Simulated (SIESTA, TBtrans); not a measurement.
# 1,10-decanedithiolate between adatoms on two Au(111) faces, 3 x 3 cell: electron transport

A study of how the conductance of 1,10-decanedithiolate between adatoms on two Au(111) faces, 3 x 3 cell changes with the level of theory. The current runs along the third cell vector; the first and last atoms are layers of the leads.

Program: SIESTA 5.4.2 and TBtrans 5.4.2. Level of theory: PBE, numerical atomic orbitals (DZP), PseudoDojo norm-conserving files converted to PSML; other levels are named step by step, in the first sound run; inputs show where later runs differ. Results are calculated unless marked as measured.

**1. The structure**

The cell holds 106 atoms: 74 Au, 2 S, 20 H and 10 C. Its edges and angles: a = 8.846 Å, b = 8.846 Å, c = 37.474 Å, α = 90.0°, β = 90.0°, γ = 60.0°. Regions: left electrode layer, 27 atoms (27 Au); scattering region, 52 atoms (20 Au, 2 S, 20 H and 10 C); right electrode layer, 27 atoms (27 Au). The structure's axis is c.

**2. One principal layer of the lead**

The half-infinite leads enter through self-energies, which come from the Hamiltonian of one bulk principal layer. This run also gives the lead's Fermi level, to which the junction is matched.

The input, ELEC.fdf:

```
SystemLabel ELEC
NumberOfAtoms 27
NumberOfSpecies 4
%block ChemicalSpeciesLabel
  1 79 Au
  2 16 S
  3 1 H
  4 6 C
%endblock ChemicalSpeciesLabel
LatticeConstant 1.0 Ang
%block LatticeVectors
  8.845906 0.000000 0.000000
  4.422953 7.660779 0.000000
  0.000000 0.000000 7.222652
%endblock LatticeVectors
AtomicCoordinatesFormat Ang
%block AtomicCoordinatesAndAtomicSpecies
  0.000000 0.000000 1.203775 1
  1.474318 2.553593 1.203775 1
  2.948635 5.107186 1.203775 1
  2.948635 0.000000 1.203775 1
  4.422953 2.553593 1.203775 1
  5.897271 5.107186 1.203775 1
  5.897271 0.000000 1.203775 1
  7.371588 2.553593 1.203775 1
  8.845906 5.107186 1.203775 1
  1.474318 0.851198 3.611326 1
  2.948635 3.404791 3.611326 1
  4.422953 5.958384 3.611326 1
  4.422953 0.851198 3.611326 1
  5.897271 3.404791 3.611326 1
  7.371588 5.958384 3.611326 1
  7.371588 0.851198 3.611326 1
  8.845906 3.404791 3.611326 1
  10.320223 5.958384 3.611326 1
  2.948635 1.702395 6.018877 1
  4.422953 4.255988 6.018877 1
  5.897271 6.809581 6.018877 1
  5.897271 1.702395 6.018877 1
  7.371588 4.255988 6.018877 1
  8.845906 6.809581 6.018877 1
  8.845906 1.702395 6.018877 1
  10.320223 4.255988 6.018877 1
  11.794541 6.809581 6.018877 1
%endblock AtomicCoordinatesAndAtomicSpecies
XC.Functional GGA
XC.Authors PBE
PAO.BasisSize DZP
PAO.EnergyShift 0.01 Ry
PAO.SplitNorm 0.15
Mesh.Cutoff 300 Ry
ElectronicTemperature 300 K
Spin non-polarized
MaxSCFIterations 200
SCF.MustConverge true
SCF.DM.Tolerance 0.0001
SCF.H.Tolerance 0.001 eV
SCF.Mixer.Method Pulay
SCF.Mixer.Weight 0.05
SCF.Mixer.History 10
WriteMullikenPop 1
%block kgrid.MonkhorstPack
  4 0 0 0.0
  0 4 0 0.0
  0 0 14 0.0
%endblock kgrid.MonkhorstPack
Diag.ParallelOverK true
TS.HS.Save true
TS.DE.Save true
```

Launch:

```
$ OMP_NUM_THREADS=1 mpirun -n 4 siesta ELEC.fdf > dzp.lead.out
```

Log:

```text
[set-up: chosen lines alone; mixer, timer, moment and ruler lines and repeats of a warning are left out throughout]
                           *  WELCOME TO SIESTA  *
reinit: Reading from file ELEC.fdf
reinit: System Label: ELEC
Semicore shell(s) with  8 electrons included in the valence for Au
%block PAO.Basis                 # Define Basis set
# WARNING: This information might be incomplete!
Au                    5                    # Species label, number of l-shells
 n=5   0   1                         # n, l, Nzeta
   2.437
   1.000
 n=6   0   2                         # n, l, Nzeta
   6.130      4.444
   1.000      1.000
 n=5   1   1                         # n, l, Nzeta
   2.867
   1.000
 n=6   1   1                         # n, l, Nzeta
   6.130
   1.000
 n=5   2   2                         # n, l, Nzeta
   4.668      3.122
   1.000      1.000
S                     2                    # Species label, number of l-shells
 n=3   0   2                         # n, l, Nzeta
   4.449      3.085
   1.000      1.000
 n=3   1   2 P   1                   # n, l, Nzeta, Polarization, NzetaPol
   5.501      3.851
   1.000      1.000
H                     1                    # Species label, number of l-shells
 n=1   0   2 P   1                   # n, l, Nzeta, Polarization, NzetaPol
   5.233      3.529
   1.000      1.000
C                     2                    # Species label, number of l-shells
 n=2   0   2                         # n, l, Nzeta
   4.484      3.048
   1.000      1.000
 n=2   1   2 P   1                   # n, l, Nzeta, Polarization, NzetaPol
   5.436      3.692
   1.000      1.000
%endblock PAO.Basis
siesta: System type = bulk
initatomlists: Number of atoms, orbitals, and projectors:     27   513   675
redata: Spin configuration                          = none
redata: Mesh Cutoff                                 =   300.0000 Ry
redata: Max. number of SCF Iter                     =      200
Total number of electrons:   513.000000
siesta: k-grid: Number of k-points = 124
Attempting to read DM from file... Failed...
InitMesh: MESH = 80 x 80 x 80 = 512000
InitMesh: Mesh cutoff (required, used) =   300.000   301.395 Ry
[...]
iscf     Eharris(eV)        E_KS(eV)     FreeEng(eV)     dDmax    Ef(eV) dHmax(eV)
   scf:    1  -108627.005085  -108759.407909  -108759.448964  1.796324  0.653290 11.994354
   scf:    2  -108798.777836  -108779.452378  -108779.488144  0.102115  0.378191 10.612743
   scf:    3  -108880.735139  -108849.945371  -108849.964465  0.660068 -1.448376  0.142286
   scf:    4  -108849.634711  -108849.823436  -108849.842462  0.023311 -1.532359  0.323848
   scf:    5  -108850.010333  -108849.955960  -108849.975327  0.023031 -1.576852  0.017772
   scf:    6  -108849.952146  -108849.954260  -108849.973635  0.001947 -1.564589  0.047842
   scf:    7  -108849.957882  -108849.956253  -108849.975537  0.001714 -1.565677  0.022636
   scf:    8  -108849.956871  -108849.956821  -108849.976017  0.002045 -1.568206  0.010495
mix: Pulay -- inversion failed, > SVD [rank/size] 3 / 7
   scf:    9  -108849.956893  -108849.956868  -108849.976076  0.000442 -1.566187  0.001778
   scf:   10  -108849.956864  -108849.956866  -108849.976079  0.000090 -1.566223  0.000473
SCF Convergence by DM+H criterion
max |DM_out - DM_in|         :     0.0000899296
max |H_out - H_in|      (eV) :     0.0004730189
SCF cycle converged after 10 iterations
[...]
siesta: E_KS(eV) =          -108849.9569
[...]
Max    0.017453    constrained
[...]
siesta: Final energy (eV):
siesta:  Band Struct. =  -16898.982549
siesta:       Kinetic =   31191.780470
siesta:       Hartree =   19979.681488
siesta:         Edftu =       0.000000
siesta:       Eso     =       0.000000
siesta:    Ext. field =       0.000000
siesta:         Exch. =  -18010.371969
siesta:         Corr. =   -1113.691169
siesta:     Bulk bias =       0.000000
siesta:   Exch.-corr. =  -19124.063138
siesta:  Ion-electron =  -74327.798215
siesta:       Ion-ion =  -66569.557471
siesta:       Ekinion =       0.000000
siesta: D3 dispersion =       0.000000
siesta:         Total = -108849.956866
siesta:         Fermi =      -1.566223
[...]
WARNING: BASIS_ENTHALPY and BASIS_HARRIS_ENTHALPY files are deprecated. They will be removed in future releases.
[...]
Mulliken Atomic Populations:
Atom #   charge [q] valence [e]  Species
     1    -0.000243   19.000243  Au
     2     0.000006   18.999994  Au
     3     0.000006   18.999994  Au
     4     0.000006   18.999994  Au
     5     0.000020   18.999980  Au
     6     0.000006   18.999994  Au
     7     0.000006   18.999994  Au
     8     0.000006   18.999994  Au
     9    -0.000070   19.000070  Au
    10     0.000094   18.999906  Au
    11     0.000011   18.999989  Au
    12     0.000094   18.999906  Au
    13     0.000011   18.999989  Au
    14     0.000011   18.999989  Au
    15     0.000065   18.999935  Au
    16     0.000094   18.999906  Au
    17     0.000065   18.999935  Au
    18     0.000065   18.999935  Au
    19    -0.000007   19.000007  Au
    20    -0.000007   19.000007  Au
    21    -0.000100   19.000100  Au
    22    -0.000007   19.000007  Au
    23     0.000023   18.999977  Au
    24     0.000023   18.999977  Au
    25    -0.000100   19.000100  Au
    26     0.000022   18.999978  Au
    27    -0.000100   19.000100  Au
--------------------
 Total     0.000000
[...]
Job completed
Job completed
```

Wall time 2.8 min (4 MPI ranks of Arm Neoverse V1, shared host); peak memory 1.1 GiB.

This step gave:

```
free energy                                    : -108849.9761 eV
Fermi energy                                   : -1.566 eV
orbitals                                       : 513
largest coupling past the next principal layer : 0 eV
```

SIESTA lists orbital radii in bohr. The longest on the lead's atoms, 6.13 bohr, is 3.24 Å, so two such orbitals overlap up to 6.49 Å; the nearest atoms of layers two apart are 9.78 Å apart. The projectors of the pseudopotentials let the Hamiltonian reach a little farther than the overlap.

The open system couples each principal layer to its neighbours alone. The stored Hamiltonian has no element past the next layer.

**3. The junction at zero bias, case PBE, DZP**

This step: PBE, numerical atomic orbitals (DZP), PseudoDojo norm-conserving files converted to PSML; periodic run of the junction (SIESTA 5.4.2).

The junction runs as a periodic cell, and its Hamiltonian is saved for the transmission.

The input, DEV.fdf:

```
SystemLabel DEV
NumberOfAtoms 106
NumberOfSpecies 4
%block ChemicalSpeciesLabel
  1 79 Au
  2 16 S
  3 1 H
  4 6 C
%endblock ChemicalSpeciesLabel
LatticeConstant 1.0 Ang
%block LatticeVectors
  8.845906 0.000000 0.000000
  4.422953 7.660779 0.000000
  0.000000 0.000000 37.473557
%endblock LatticeVectors
AtomicCoordinatesFormat Ang
%block AtomicCoordinatesAndAtomicSpecies
  0.000000 0.000000 1.203775 1
  1.474318 2.553593 1.203775 1
  2.948635 5.107186 1.203775 1
  2.948635 0.000000 1.203775 1
  4.422953 2.553593 1.203775 1
  5.897271 5.107186 1.203775 1
  5.897271 0.000000 1.203775 1
  7.371588 2.553593 1.203775 1
  8.845906 5.107186 1.203775 1
  1.474318 0.851198 3.611326 1
  2.948635 3.404791 3.611326 1
  4.422953 5.958384 3.611326 1
  4.422953 0.851198 3.611326 1
  5.897271 3.404791 3.611326 1
  7.371588 5.958384 3.611326 1
  7.371588 0.851198 3.611326 1
  8.845906 3.404791 3.611326 1
  10.320223 5.958384 3.611326 1
  2.948635 1.702395 6.018877 1
  4.422953 4.255988 6.018877 1
  5.897271 6.809581 6.018877 1
  5.897271 1.702395 6.018877 1
  7.371588 4.255988 6.018877 1
  8.845906 6.809581 6.018877 1
  8.845906 1.702395 6.018877 1
  10.320223 4.255988 6.018877 1
  11.794541 6.809581 6.018877 1
  4.422953 2.553593 8.185672 1
  3.810651 0.968215 9.808644 2
  2.128798 2.110129 11.080847 3
[... 70 atom lines left out ...]
  5.897271 1.702395 36.269782 1
  7.371588 4.255988 36.269782 1
  8.845906 6.809581 36.269782 1
  8.845906 1.702395 36.269782 1
  10.320223 4.255988 36.269782 1
  11.794541 6.809581 36.269782 1
%endblock AtomicCoordinatesAndAtomicSpecies
XC.Functional GGA
XC.Authors PBE
PAO.BasisSize DZP
PAO.EnergyShift 0.01 Ry
PAO.SplitNorm 0.15
Mesh.Cutoff 300 Ry
ElectronicTemperature 300 K
Spin non-polarized
MaxSCFIterations 200
SCF.MustConverge true
SCF.DM.Tolerance 0.0001
SCF.H.Tolerance 0.001 eV
SCF.Mixer.Method Pulay
SCF.Mixer.Weight 0.05
SCF.Mixer.History 10
WriteMullikenPop 1
%block kgrid.MonkhorstPack
  4 0 0 0.0
  0 4 0 0.0
  0 0 2 0.0
%endblock kgrid.MonkhorstPack
%block TS.Elecs
  Left
  Right
%endblock TS.Elecs
%block TS.Elec.Left
  HS ELEC.TSHS
  chemical-potential Left
  semi-inf-direction -A3
  electrode-position 1
  bulk false
  Eta 0.0001 eV
  Out-of-core true
  tbt.Out-of-core false
%endblock TS.Elec.Left
%block TS.Elec.Right
  HS ELEC.TSHS
  chemical-potential Right
  semi-inf-direction +A3
  electrode-position end -1
  bulk false
  Eta 0.0001 eV
  Out-of-core true
  tbt.Out-of-core false
%endblock TS.Elec.Right
%block TS.ChemPots
  Left
  Right
%endblock TS.ChemPots
%block TS.ChemPot.Left
  mu V/2
  contour.eq
    begin
      C-Left
      T-Left
    end
%endblock TS.ChemPot.Left
%block TS.Contour.C-Left
  part circle
  from -130.0 eV + V/2 to -10 kT + V/2
  points 40
  method g-legendre
%endblock TS.Contour.C-Left
%block TS.Contour.T-Left
  part tail
  from prev to inf
  points 10
  method g-fermi
%endblock TS.Contour.T-Left
%block TS.ChemPot.Right
  mu -V/2
  contour.eq
    begin
      C-Right
      T-Right
    end
%endblock TS.ChemPot.Right
%block TS.Contour.C-Right
  part circle
  from -130.0 eV - V/2 to -10 kT - V/2
  points 40
  method g-legendre
%endblock TS.Contour.C-Right
%block TS.Contour.T-Right
  part tail
  from prev to inf
  points 10
  method g-fermi
%endblock TS.Contour.T-Right
TS.Elecs.Neglect.Principal true
TS.Contours.Eq.Pole 2.5 eV
%block TS.Contours.nEq
  neq
%endblock TS.Contours.nEq
%block TS.Contour.nEq.neq
  part line
  from -|V|/2 - 5 kT to |V|/2 + 5 kT
  delta 0.02 eV
  method mid-rule
%endblock TS.Contour.nEq.neq
SaveElectrostaticPotential true
DM.UseSaveDM true
SolutionMethod diagon
TS.HS.Save true
```

Launch:

```
$ OMP_NUM_THREADS=1 mpirun -n 4 siesta DEV.fdf > dzp.scf0.out
```

Log:

```text
[set-up: chosen lines alone; mixer, timer, moment and ruler lines and repeats of a warning are left out throughout]
                           *  WELCOME TO SIESTA  *
reinit: Reading from file DEV.fdf
reinit: System Label: DEV
Semicore shell(s) with  8 electrons included in the valence for Au
# WARNING: This information might be incomplete!
siesta: System type = bulk
initatomlists: Number of atoms, orbitals, and projectors:    106  1662  2066
redata: Spin configuration                          = none
redata: Mesh Cutoff                                 =   300.0000 Ry
redata: Max. number of SCF Iter                     =      200
Total number of electrons:  1478.000000
siesta: k-grid: Number of k-points = 23
Attempting to read DM from file... Failed...
InitMesh: MESH = 80 x 80 x 400 = 2560000
InitMesh: Mesh cutoff (required, used) =   300.000   301.395 Ry
[...]
iscf     Eharris(eV)        E_KS(eV)     FreeEng(eV)     dDmax    Ef(eV) dHmax(eV)
   scf:    1  -298499.313139  -300035.485568  -300035.561820  1.899474  0.170253 83.152200
   scf:    2  -295058.910822  -299152.840296  -299152.943333  1.164805 -1.460661116.599850
   scf:    3  -299585.439180  -300556.980287  -300557.057041  0.974894 -1.062516 49.978558
   scf:    4  -300785.755290  -300703.874104  -300703.964051  0.289166 -1.716876 30.374171
   scf:    5  -300746.234424  -300735.930019  -300736.026356  0.090411 -1.826633 22.650738
   scf:    6  -300805.245929  -300815.921660  -300815.994270  0.632841 -2.824139 14.729500
   scf:    7  -300868.275324  -300844.141031  -300844.219786  0.186312 -2.954904 10.515029
   scf:    8  -300881.963516  -300871.171666  -300871.238944  0.346296 -3.166891  3.744312
   scf:    9  -300872.821123  -300872.334593  -300872.396163  0.057762 -3.197143  3.699975
   scf:   10  -300872.244731  -300872.373279  -300872.431865  0.034863 -3.140181  3.147545
   scf:   11  -300873.650164  -300873.148230  -300873.208691  0.021900 -3.129646  1.894845
   scf:   12  -300863.696108  -300870.655132  -300870.725050  0.239465 -3.125779  5.991646
   scf:   13  -300874.275734  -300872.866570  -300872.933002  0.127711 -3.124696  2.393840
   scf:   14  -300873.663835  -300873.362186  -300873.426593  0.046882 -3.075091  1.375796
   scf:   15  -300873.120714  -300873.252075  -300873.317346  0.018495 -3.087038  1.832008
   scf:   16  -300873.358130  -300873.310762  -300873.375941  0.007124 -3.079295  1.910977
   scf:   17  -300873.549899  -300873.509301  -300873.572304  0.051435 -3.054862  0.303441
   scf:   18  -300873.514554  -300873.512607  -300873.575537  0.004202 -3.052853  0.120531
   scf:   19  -300873.500961  -300873.509669  -300873.572365  0.010216 -3.048132  0.271501
   scf:   20  -300873.514101  -300873.512088  -300873.574967  0.002487 -3.047782  0.240435
   scf:   21  -300873.514881  -300873.514570  -300873.577708  0.006611 -3.047990  0.111867
   scf:   22  -300873.514949  -300873.514888  -300873.578069  0.002061 -3.047858  0.047465
   scf:   23  -300873.514985  -300873.515001  -300873.578262  0.001200 -3.047745  0.009473
   scf:   24  -300873.515042  -300873.515025  -300873.578292  0.000309 -3.047606  0.007304
   scf:   25  -300873.515006  -300873.515021  -300873.578308  0.000348 -3.047751  0.007709
   scf:   26  -300873.515068  -300873.515047  -300873.578329  0.000249 -3.047486  0.003267
   scf:   27  -300873.515035  -300873.515042  -300873.578338  0.000131 -3.047541  0.002790
   scf:   28  -300873.515050  -300873.515046  -300873.578340  0.000089 -3.047609  0.001831
   scf:   29  -300873.515042  -300873.515044  -300873.578341  0.000037 -3.047670  0.001706
   scf:   30  -300873.515034  -300873.515039  -300873.578343  0.000063 -3.047684  0.000501
SCF Convergence by DM+H criterion
max |DM_out - DM_in|         :     0.0000625051
max |H_out - H_in|      (eV) :     0.0005006290
SCF cycle converged after 30 iterations
[...]
siesta: E_KS(eV) =          -300873.5150
[...]
Max    1.023710    constrained
[...]
[... cut ...]
[...]
siesta: Final energy (eV):
siesta:  Band Struct. =  -48945.956668
siesta:       Kinetic =   87152.447410
siesta:       Hartree = 1645549.039416
siesta:         Edftu =       0.000000
siesta:       Eso     =       0.000000
siesta:    Ext. field =       0.000000
siesta:         Exch. =  -50232.661421
siesta:         Corr. =   -3124.995871
siesta:     Bulk bias =       0.000000
siesta:   Exch.-corr. =  -53357.657292
siesta:  Ion-electron =-3388544.624176
siesta:       Ion-ion = 1408327.279604
siesta:       Ekinion =       0.000000
siesta: D3 dispersion =       0.000000
siesta:         Total = -300873.515039
siesta:         Fermi =      -3.047684
[...]
WARNING: BASIS_ENTHALPY and BASIS_HARRIS_ENTHALPY files are deprecated. They will be removed in future releases.
[...]
dhscf: Vacuum level (max, mean) =    1.729927    1.297191 eV
[...]
Job completed
Job completed
```

The job ended after 54 min (4 MPI ranks; peak memory 1.9 GiB).

This step gave:

```
free energy  : -300873.5783 eV
Fermi energy : -3.048 eV
orbitals     : 1662
```

This run is periodic; the leads' self-energies come in only at the next step. The largest force on an atom between the electrode layers is 1.3 eV/Å, so this geometry lies well off its minimum at this level.

(Part 1 of 2 ends here.)

[Logs are printed without paths, hosts, clocks, repeated set-up lines and the standing remarks that a program may print on its own settings, such as how far it seeks lower states.]

[Hosts, paths, dates, database ids (printed as entryN), source tags and the programs' standing remarks are cut or masked in the printed files.]

[The hand estimate by Mott's formula is printed only where it lies within 25 % of the full integral.]
